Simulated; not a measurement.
# KI (model cell, started as layered BN type): phonon inputs changed

Which inputs matter for the phonons of KI (model cell, started as layered BN type), and which break the run?

Main program and level: unnamed code; DFT PBEsol, scalar-relativistic, plane waves, PAW; PAW set soft_1.

The structure was built from a prototype and need not be the compound's stable phase.

### Step 1. Starting point

Symmetry: P6_3/mmc, No. 194, hexagonal system. Conventional cell: a = 5.975 Å, b = 5.975 Å, c = 6.950 Å, α = 90.00°, β = 90.00°, γ = 120.00°. K has 5 I at 3.45 to 3.48 Å nearest. Nearest to I lie 5 K at 3.45 to 3.48 Å. Farther neighbours and most contacts between anions are not listed.

### Step 2. Modes at Γ

The cell comes from relaxations at this level that are not shown. The zone centre comes first: it holds the modes that light can see, as far as symmetry allows. The response to a homogeneous field gives the Born charges and the dielectric tensor, and its change with displacement the Raman tensors.

File input.yaml:

```yaml
crystal:
  lattice:
    - [5.9754663732, 0.0, 0.0]
    - [-2.9877331866, 5.1749056787, 0.0]
    - [0.0, 0.0, 6.950124555]
  atoms:
    - { symbol: K, position: [0.3333333333, 0.6666666667, 0.25] }
    - { symbol: K, position: [0.6666666667, 0.3333333333, 0.75] }
    - { symbol: I, position: [0.6666666667, 0.3333333333, 0.25] }
    - { symbol: I, position: [0.3333333333, 0.6666666667, 0.75] }
kpoints:
  mp_grid: { grid: [6, 6, 4] }
hamiltonian:
  xc: pbesol
  pseudopotentials: { kind: paw, paw: { folder: soft_1 }, xc_functional: pbe }
scf:
  occupations: { method: fixed }
output:
  eigenvalues: true
phonons:
  method: dfpt
  dielectric: true
  rigid_motions: translations
  raman: true
```

Run with:

```
$ dft run input.yaml --threads 4 --pin off --max-ram 10240MiB --backend cpu --events-out ev --progress --plain --runs-dir out
```

Numbers of over 12 decimals in the logs are rounded to 6 here.

The log of the run:

```text
Engine: dft, x86_64-unknown-linux-gnu
Pseudopotentials: kind: paw
Pseudopotential: K, paw, valence charge 9, recommended cutoff 420 eV (normal), soft_1/K.paw
Pseudopotential: I, paw, valence charge 17, recommended cutoff 420 eV (normal), soft_1/I.paw
Functional definition: PBEsol
  exchange = pbesol_x
  correlation = pbesol_c
Crystal: 4 atoms, lattice volume = 214.915 Å³
Basis set: ecut = 420 eV, 4163 PW (Γ), exchange–correlation on 80×80×96 points (8 copies of the dense FFT grid, shifted against one another)
Bands: 32, of which v1, the nominal top of the filled ones, is band 26 counted from 1 (25 counted from 0)
Symmetry: 24 space group operations
k-points: 47 of 144 (irreducible under 2 space group operations, time reversal used)
Non-local potential: K, projectors of the file, l = 0: 3, l = 1: 2, l = 2: 2
Non-local potential: I, projectors of the file, l = 0: 2, l = 1: 2, l = 2: 2, l = 3: 1
PAW form: soft (Blöchl's): semilocal exchange-correlation on the pseudo side does not see the compensation charge
PAW frozen core: K, regenerated for the run's functional, and the local potential with it (the file was generated under x = pbe(κ = 0.804, μ = 0.219515), c = pbe(β = 0.066725))
PAW frozen core: I, regenerated for the run's functional, and the local potential with it (the file was generated under x = pbe(κ = 0.804, μ = 0.219515), c = pbe(β = 0.066725))
PAW one-centre angular grid: K, 110 points (default); XC on 64 Gauss nodes
PAW one-centre angular grid: I, 590 points (default); XC on 64 Gauss nodes
Initial density: superposition of atomic densities (chi_scale 0.1, normalization cell, long waves kept (reshape's long-wave potential 0.00 eV rms))
Initial wavefunctions: pseudopotential atomic-orbital guess
Functional: x = pbesol(κ = 0.804, μ = 0.123457), c = pbesol(β = 0.046)
SCF iter   1: F=—  HF=-17904.933641 eV  |F-HF|=—  |Δ(HF+E_count)|=         —  Δρ=3.72e-2  dr2=5.74e0  ethr=3.10e-3  ⟨swp⟩=5.8  Hψ=6047  notcnv=0  defer=161
preconditioner: auto → Resta (q_TF=auto, 2.154 Å⁻¹)  ε∞=2.6  [insulator: Δε(μ)=2.540 eV  Ē_g=7.964 eV  n_scr=28 (ndim 8)  ℏωp=10.1 eV  f_vac=0.197  ε∞_Penn≈2.6]
SCF iter   2: F=—  HF=-17902.732619 eV  |F-HF|=—  |Δ(HF+E_count)|=    2.20e0  Δρ=1.18e-2  dr2=7.16e-1  ethr=3.10e-3  ⟨swp⟩=4.8  Hψ=4325  notcnv=0  defer=175
SCF iter   3: F=—  HF=-17902.477659 eV  |F-HF|=—  |Δ(HF+E_count)|=   2.55e-1  Δρ=4.44e-3  dr2=8.29e-2  ethr=1.38e-3  ⟨swp⟩=3.7  Hψ=2522  notcnv=0  defer=184
SCF iter   4: F=—  HF=-17902.482710 eV  |F-HF|=—  |Δ(HF+E_count)|=   5.05e-3  Δρ=1.04e-3  dr2=7.28e-3  ethr=1.59e-4  ⟨swp⟩=3.0  Hψ=1941  notcnv=0  defer=188
SCF iter   5: F=—  HF=-17902.486211 eV  |F-HF|=—  |Δ(HF+E_count)|=   3.50e-3  Δρ=3.75e-4  dr2=7.61e-4  ethr=1.40e-5  ⟨swp⟩=5.0  Hψ=3082  notcnv=0  defer=186
SCF iter   6: F=—  HF=-17902.488562 eV  |F-HF|=—  |Δ(HF+E_count)|=   2.35e-3  Δρ=1.07e-4  dr2=5.50e-5  ethr=1.46e-6  ⟨swp⟩=4.2  Hψ=2130  notcnv=0  defer=188
SCF iter   7: F=—  HF=-17902.488830 eV  |F-HF|=—  |Δ(HF+E_count)|=   2.68e-4  Δρ=2.33e-5  dr2=2.04e-6  ethr=1.06e-7  ⟨swp⟩=3.6  Hψ=2292  notcnv=0  defer=188
SCF iter   8: F=—  HF=-17902.488939 eV  |F-HF|=—  |Δ(HF+E_count)|=   1.09e-4  Δρ=5.35e-6  dr2=6.00e-8  ethr=3.93e-9  ⟨swp⟩=2.2  Hψ=2841  notcnv=0  defer=184
SCF iter   9: F=—  HF=-17902.488939 eV  |F-HF|=—  |Δ(HF+E_count)|=   2.93e-7  Δρ=1.38e-6  dr2=3.54e-9  ethr=1.15e-10  ⟨swp⟩=2.0  Hψ=2648  notcnv=0  defer=184
SCF iter  10: F=—  HF=-17902.488939 eV  |F-HF|=—  |Δ(HF+E_count)|=   2.69e-8  Δρ=2.78e-7  dr2=1.67e-10  ethr=6.81e-12  ⟨swp⟩=2.0  Hψ=2085  notcnv=0  defer=184
SCF iter  11: F=-17902.488939 eV  HF=-17902.488939 eV  |F-HF|=4.00e-11  |Δ(HF+E_count)|=  6.04e-10  Δρ=4.63e-8  dr2=5.74e-12  ethr=1.00e-12  ⟨swp⟩=19.1  Hψ=12449  notcnv=0
SCF 1 converged in 11 iterations: F = -17902.488939 eV  dr2 = 5.74e-12
  greatest PAW one-centre occupation: 0.999 electrons in one spin orbital (limit 2), on the I atom at site 3 (counted from 0), in its partial waves of l = 2
DFPT response loops at Γ: preconditioner auto → none (the input reference at scf.mixing.eps_inf says where Resta's filter doesn't serve); β = 0.50; Broyden in place of MSR1
── the response to a field inside a basis, on 6×6×4 k-points: an SCF that follows is theirs, and a resumed run solves both again ──
Bands: 27, of which v1, the nominal top of the filled ones, is band 26 counted from 1 (25 counted from 0)
k-points: 24 of 144 (irreducible under 8 space group operations)
Initial density: handed on by an earlier stage of this run
Initial wavefunctions: pseudopotential atomic-orbital guess (no wavefunctions were taken with the density)
Eigensolver: Dense (24 Hₖ)
SCF iter   1: F=—  HF=-17902.444501 eV  |F-HF|=—  |Δ(HF+E_count)|=         —  Δρ=9.25e-5  dr2=4.82e-6  ethr=1.00e-1
preconditioner: auto → Resta (q_TF=auto, 2.154 Å⁻¹)  ε∞=2.3  [insulator: Δε(μ)=4.096 eV  Ē_g=11.959 eV  n_scr=28 (ndim 8)  ℏωp=13.4 eV  f_vac=0.294  ε∞_Penn≈2.3]
SCF iter   2: F=—  HF=-17902.444509 eV  |F-HF|=—  |Δ(HF+E_count)|=   8.00e-6  Δρ=4.85e-5  dr2=1.57e-6  ethr=9.27e-9
SCF iter   3: F=—  HF=-17902.444512 eV  |F-HF|=—  |Δ(HF+E_count)|=   3.21e-6  Δρ=4.27e-6  dr2=3.22e-8  ethr=3.03e-9
SCF iter   4: F=—  HF=-17902.444512 eV  |F-HF|=—  |Δ(HF+E_count)|=   2.35e-8  Δρ=1.01e-6  dr2=3.83e-9  ethr=6.20e-11
SCF iter   5: F=—  HF=-17902.444512 eV  |F-HF|=—  |Δ(HF+E_count)|=   6.06e-9  Δρ=2.59e-7  dr2=2.50e-10  ethr=7.36e-12
SCF iter   6: F=-17902.444512 eV  HF=-17902.444512 eV  |F-HF|=7.28e-11  |Δ(HF+E_count)|=  5.71e-10  Δρ=6.18e-8  dr2=2.23e-11  ethr=1.00e-12
SCF 1 converged in 6 iterations: F = -17902.444512 eV  dr2 = 2.23e-11
  greatest PAW one-centre occupation: 0.999 electrons in one spin orbital (limit 2), on the I atom at site 2 (counted from 0), in its partial waves of l = 2
DFPT response loops at Γ: mixed as the last ones told, above
DFPT response loops at Γ: mixed as the last ones told, above
SCF converged after 11 iterations
Free energy (F): -17902.488939 eV
Harris-Foulkes:  -17902.488939 eV  (|F-HF|=4.00e-11)
Internal energy: -17902.488939 eV  (E = F + TS)
E sigma→0 (E₀):  -17902.488939 eV
Fermi energy:    0.824679 eV
--- Per-component energies (eV) ---
  E_band       = -1116.029022
  E_kinetic    = 828.273736
  E_local      = -6849.321694  (includes V_loc(G=0)·N_el)
  E_nonlocal   = 265.007312
  E_hartree    = 2956.385582
  E_xc         = -481.520376
  E_vxc        = -549.670248  (∫ρ·V_xc dr)
  E_paw        = -10934.729984  (= ΣΔE_a)
  E_vpaw       = -723.084381  (= ΣTr[D̂ρ^β])
  E_aug_tail   = -0.004981  (compensation charges beyond the density's cutoff)
  E_ewald      = -3687.618576
  E_core_change = 1.040042  (= ΣΔE_core)
  E_smearing   = -0.000000  (= −TS)
  E_closure    = 0.000000  (closes the sum)
  Σ components = -17902.488939   (vs F -17902.488939, Δ=0.00e0)
--- Band table (eV; the first three rows and the last of 47) ---
  k-point 0: bands = [... 22 lower, 0.2374, 0.5106, 0.5106, 0.8247, 4.6218, 6.6731, 7.0929, 7.0929, ... 2 higher]
  k-point 1: bands = [... 22 lower, 0.2685, 0.4604, 0.4604, 0.5098, 5.0310, 6.5328, 7.3059, 7.3059, ... 2 higher]
  k-point 2: bands = [... 22 lower, 0.3551, 0.3551, 0.3551, 0.3551, 5.8220, 5.8220, 7.7865, 7.7865, ... 2 higher]
  k-point 46: bands = [... 22 lower, 0.1756, 0.4133, 0.5353, 0.5922, 6.1880, 6.3835, 6.8279, 7.5045, ... 2 higher]
--- Phonons (Γ-DFPT): 4 representative perturbations + reference, on 47 of 144 k-points (Σ response iterations 15) ---
  k mesh reduced under 2 symmetry operations, with k and −k counted as one. Each operation leaves every solved perturbation unchanged. A smaller set is not considered because the run solves the response to a homogeneous field
  ASR residual: 7.902e-5 → 0.000e0 eV/Å²; symmetrization residual: 1.783e-5 eV/Å²
  ASR residual per site (eV/Å²): 7.90e-5 7.90e-5 7.76e-5 7.76e-5
  Γ frequencies (cm⁻¹): 0.00 0.00 0.00 29.37 29.37 46.14 100.37 100.37 101.26 101.26 104.23 111.37
  ε∞ (high-frequency dielectric tensor):
        2.378016     0.000000     0.000000
       -0.000000     2.378016    -0.000000
        0.000000    -0.000000     2.576910
  ε⁰ (static dielectric tensor: ions relaxed, cell fixed):
        3.912318    -0.000000    -0.000000
       -0.000000     3.912318    -0.000000
       -0.000000    -0.000000     4.530854
  ε⁰ − ε∞ (ionic part):
        1.534303    -0.000000    -0.000000
       -0.000000     1.534303    -0.000000
       -0.000000    -0.000000     1.953944
  softest optical mode at Γ: 29.37 cm⁻¹; the repairs (sum rule, projections) moved no ω² at Γ by more than (1.43 cm⁻¹)²
  Born effective charges Z* (e; rows j = field, columns β = displacement):
    site 0:
         1.00444   -0.00000    0.00000
        -0.00000    1.00444   -0.00000
         0.00000   -0.00000    1.17705
    site 1:
         1.00444   -0.00000    0.00000
        -0.00000    1.00444   -0.00000
         0.00000   -0.00000    1.17705
    site 2:
        -1.00444    0.00000   -0.00000
        -0.00000   -1.00444    0.00000
        -0.00000    0.00000   -1.17705
    site 3:
        -1.00444   -0.00000   -0.00000
         0.00000   -1.00444    0.00000
        -0.00000    0.00000   -1.17705
  Z* charge neutrality: 3.874e-3 e pre-enforcement
  solved inside a basis spanned on kpoints, on 6×6×4 k-points: ε∞ is read to err by 7.8e-3, Z* by 2.0e-2 e (field_mesh: kpoints solves on kpoints); Z* is corrected for what the basis lacks
  Raman tensors (in the event stream and the table raman_tensors.tsv): an entry may err by 2.6e-2 Å², one of the second-order susceptibility by 7.7e-20 pm/V (basis, points and sum rule); their sum over the sites missed zero by 8.882e-16 Å² ahead of its enforcement
  optical modes at Γ without the LO–TO term, one row a degenerate level:
      ω (cm⁻¹)  modes    IR ((D/Å)²/amu)  static Raman (Å⁴/amu)  depolarisation
         29.37      2             0.0000                 0.6578           0.750
         46.14      1             0.0000                 0.0000               —
        100.37      2             3.1150                 0.0000               —
        101.26      2             0.0000                 4.5896           0.750
        104.23      1             2.1388                 0.0000               —
        111.37      1             0.0000                 0.0000               —
  optical modes at Γ + LO–TO along q̂ = [1.0000, 0.0000, 0.0000]:
      ω (cm⁻¹)  modes    IR ((D/Å)²/amu)  static Raman (Å⁴/amu)  depolarisation
         29.37      2             0.0000                 0.6578           0.750
         46.14      1             0.0000                 0.0000               —
        100.37      1             1.5575                 0.0000               —
        101.26      2             0.0000                 4.5896           0.750
        104.23      1             2.1388                 0.0000               —
        111.37      1             0.0000                 0.0000               —
        128.74      1             1.5575                 0.0000               —
  optical modes at Γ + LO–TO along q̂ = [0.0000, 1.0000, 0.0000]:
      ω (cm⁻¹)  modes    IR ((D/Å)²/amu)  static Raman (Å⁴/amu)  depolarisation
         29.37      2             0.0000                 0.6578           0.750
         46.14      1             0.0000                 0.0000               —
        100.37      1             1.5575                 0.0000               —
        101.26      2             0.0000                 4.5896           0.750
        104.23      1             2.1388                 0.0000               —
        111.37      1             0.0000                 0.0000               —
        128.74      1             1.5575                 0.0000               —
  optical modes at Γ + LO–TO along q̂ = [0.0000, 0.0000, 1.0000]:
      ω (cm⁻¹)  modes    IR ((D/Å)²/amu)  static Raman (Å⁴/amu)  depolarisation
         29.37      2             0.0000                 0.6578           0.750
         46.14      1             0.0000                 0.0000               —
        100.37      2             3.1150                 0.0000               —
        101.26      2             0.0000                 4.5896           0.750
        111.37      1             0.0000                 0.0000               —
        138.20      1             2.1388                 0.0000               —
```

It took 4.4 min on 4 threads of Intel Xeon Platinum 8259CL at 2.50GHz (Skylake/Cascade Lake), shared host; peak memory 2.2 GiB; 16 min of CPU time.

Numbers from this step:

- gap on the k-mesh: 3.797 eV
- volume per atom: 53.73 Å³
- sum-rule residual before enforcement: 7.90e-5 eV/Å²
- miss of the charge sum rule: 0.003874 e
- estimated error of the dielectric tensor: 0.007811
- estimated error of the Born charges: 0.01969 e
- point group: 6/mmm
- highest optical mode at the zone centre (no LO-TO term): 111.4 cm⁻¹
- lowest optical zone-centre mode: 29.37 cm⁻¹
- mean high-frequency dielectric constant: 2.444
- largest Born charge (third of the trace): 1.062 e
- mean static dielectric constant: 4.119
- top of the zone-centre spectrum with the field: 138.2 cm⁻¹

Without the LO-TO term. Patterns of degenerate modes are one choice out of their space. The modes at Γ (shares of kinetic energy by element, %):

| mode | frequency (cm⁻¹) | symmetry | K % | I % |
| --- | --- | --- | --- | --- |
| 1 | 0.0 | acoustic | 24 | 76 |
| 2 | 0.0 | acoustic | 24 | 76 |
| 3 | 0.0 | acoustic | 24 | 76 |
| 4 | 29.4 | E2g | 20 | 80 |
| 5 | 29.4 | E2g | 20 | 80 |
| 6 | 46.1 | B1g | 16 | 84 |
| 7 | 100.4 | E1u | 76 | 24 |
| 8 | 100.4 | E1u | 76 | 24 |
| 9 | 101.3 | E2g | 80 | 20 |
| 10 | 101.3 | E2g | 80 | 20 |
| 11 | 104.2 | A2u | 76 | 24 |
| 12 | 111.4 | B1g | 84 | 16 |

Displacements in mode 5 (29.4 cm⁻¹), the largest set to 1:
```
K1   0.00  0.89  0.00
K2   0.00 -0.89  0.00
I3   0.00  1.00  0.00
I4   0.00 -1.00  0.00
```

Displacements in mode 9 (101.3 cm⁻¹), the largest set to 1:
```
K1   0.00 -1.00  0.00
K2   0.00  1.00  0.00
I3   0.00  0.28  0.00
I4   0.00 -0.28  0.00
```

Before it was imposed, the acoustic sum rule was missed by 7.9e-5 eV/Å² and the charge sum rule by 0.0039 e. Small misses are needed for a sound result but don't prove that mesh and cutoff are converged. The lowest optical mode is real, 29.4 cm⁻¹.

(Part 1 of 3 ends here.)

[Logs are printed without paths, hosts, clocks, repeated set-up lines and the standing remarks that a program may print on its own settings, such as how far it seeks lower states.]

[Hosts, paths, dates, database ids (printed as entryN), source tags and the programs' standing remarks are cut or masked in the printed files.]
